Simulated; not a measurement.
# Squeezing and shearing antifluorite-type Na2S, size series (96 atoms): runs compared

Aim: relax antifluorite-type Na2S, size series (96 atoms), then change its volume and shape to read moduli from the stress.

Computed with an electronic-structure code: Kohn-Sham DFT, PBE, PAW (set soft_2), plane waves.

## 1. The cell as built

The cell holds 96 atoms: 32 S and 64 Na. Its edges and angles: a = 13.080 Å, b = 13.080 Å, c = 13.080 Å, α = 90.0°, β = 90.0°, γ = 90.0°. It derives from Na2S (antifluorite-type), repeated 2×2×2. Antifluorite-type Na2S (a = 6.54 Å), 2 x 2 x 2 conventional cells; every coordinate displaced by a Gaussian of 0.03 Å.

What the set-up can't give: The Brillouin zone is sampled at Γ only.

## 2. The reference run

The reference is a single point at the end of the relaxation.

Every strained cell starts from the geometry of this run, and its atoms are relaxed with the cell held.

Its input, with most atom lines left out:

```yaml
crystal:
  lattice:
    - [13.13751, 0.00136, -0.00057]
    - [0.00136, 13.13703, 0.00014]
    - [-0.00057, 0.00014, 13.13691]
  atoms:
    - { symbol: S, position: [0.00028, 0.00052, 5.0e-05] }
    - { symbol: Na, position: [0.12527, 0.12546, 0.12505] }
    - { symbol: Na, position: [0.37512, 0.37546, 0.37523] }
    - { symbol: S, position: [0.00023, 0.25043, 0.25014] }
    - { symbol: Na, position: [0.12507, 0.37534, 0.37513] }
    - { symbol: Na, position: [0.37524, 0.1256, 0.12499] }
    - { symbol: S, position: [0.2502, 0.00048, 0.25002] }
    [... atom lines 8 to 96 left out ...]
kpoints:
  mp_grid: { grid: [1, 1, 1] }
hamiltonian:
  xc: pbe
scf:
  occupations: { method: fixed }
output:
  forces: true
  stress: true
  populations: true
  dos:
    method: { smearing: { sigma: 0.08 } }
    de: 0.1
    projected: { site_lists: { Na: [Na], S: [S] } }
  eigenvalues: true
  write_density: true
  write_potential: true
  volumetric_format: npy
```

- free energy per atom: -1292.7127 eV/atom
- r.m.s. force component: 0.00116 eV/Å
- pressure: -0.0007801 GPa

Filled and empty levels are parted by 2.44 eV at Γ alone; the mesh holds the band edges only if they fold onto it, so the gap at this level can be narrower or closed, while semilocal functionals tend to narrow gaps against experiment.

## 3. The runs

Each row is one run, on 4 threads of Arm Neoverse V2, shared host. The free energy is the program's total, comparable only between runs with the same functional, potentials and atoms.

| run | atoms | outcome | ionic steps, all passes | free energy (eV) | time | host memory (GiB) |
| --- | --- | --- | --- | --- | --- | --- |
| Single point at the start | 96 | converged | - | -124099.979 | 16 s | 2.7 |
| Cell and atoms relaxed | 96 | converged | 4 | -124100.416 | 72 s | 2.7 |
| Single point at the relaxed geometry | 96 | converged | - | -124100.416 | 35 s | 2.9 |
| Volume -3 % | 96 | converged | 2 | -124100.228 | 55 s | 2.8 |
| Volume +3 % | 96 | converged | 2 | -124100.246 | 55 s | 3.0 |
| Volume -6 % | 96 | converged | 2 | -124099.619 | 45 s | 2.8 |
| Volume +6 % | 96 | converged | 2 | -124099.769 | 55 s | 3.1 |
| Volume -10 % | 96 | converged | 2 | -124098.026 | 43 s | 2.7 |
| Stretched by 1 % along x | 96 | converged | 2 | -124100.378 | 56 s | 2.9 |
| Compressed by 1 % along x | 96 | converged | 2 | -124100.377 | 54 s | 2.9 |
| Sheared by 2 % in xy | 96 | converged | 2 | -124100.359 | 52 s | 2.9 |

In some runs the program notes that the SCF threshold is loose for the stress.

## 4. Pressure against volume

Atoms are relaxed at each volume, in the scaled cell.

| volume change (%) | volume (Å³/atom) | energy change (meV/atom) | pressure (GPa) | largest move on relaxing (Å) | bonds | gap (eV) |
| --- | --- | --- | --- | --- | --- | --- |
| -10 | 21.256 | 24.89 | 3.71 | 0.00 | 256 | 2.81 |
| -6 | 22.200 | 8.29 | 1.98 | 0.00 | 256 | 2.65 |
| -3 | 22.909 | 1.96 | 0.91 | 0.00 | 256 | 2.54 |
| +0 | 23.617 | 0.00 | 0.00 | - | 256 | 2.44 |
| +3 | 24.326 | 1.77 | -0.78 | 0.00 | 256 | 2.35 |
| +6 | 25.034 | 6.74 | -1.45 | 0.00 | 256 | 2.26 |

## 5. Uniaxial strain and shear

Stress (GPa, compression positive) less that of the relaxed cell, atoms relaxed:

| strain | xx | yy | zz | xy | energy change (meV/atom) |
| --- | --- | --- | --- | --- | --- |
| stretched by 1 % along x | -0.534 | -0.145 | -0.145 | 0.000 | 0.40 |
| compressed by 1 % along x | 0.547 | 0.157 | 0.157 | 0.000 | 0.40 |
| sheared by 2 % in xy | 0.014 | 0.014 | 0.013 | -0.395 | 0.59 |

## 6. Findings

The bulk modulus, from the slope of pressure against ln V over the three points nearest the relaxed volume, is 28.2 GPa; a quadratic over all points gives a pressure derivative of about 4.6. The gap goes from 2.81 eV at the smallest volume to 2.26 eV at the largest, -3.3 eV per unit of ln V by a straight line, on the run's k-points. In the Cartesian axes of the cell, finite differences give C11 = 54.0, C12 = 15.1, C13 = 15.1 and C66 = 19.8 GPa (the shear of 2 % is the engineering strain, εxy = 0.01). The mean of C11, C12 and C13, which equals the bulk modulus in a cubic or isotropic solid, is 28.1 GPa: it agrees with the bulk modulus within 10 %.

Caveats: Strains are finite and relaxations stop at the force tolerance of the input, which can leave moduli too stiff; they are those of a static cell at zero temperature. Volumes are changed with the cell's shape held, so in an anisotropic solid the modulus lies over the one under free hydrostatic load. The program notes that the SCF threshold of the relaxations is loose for the stress.

The DFT runs together took 9 min of wall time.

[Logs are printed without paths, hosts, clocks, repeated set-up lines and the standing remarks that a program may print on its own settings, such as how far it seeks lower states.]

[Hosts, paths, dates, database ids (printed as entryN), source tags and the programs' standing remarks are cut or masked in the printed files.]
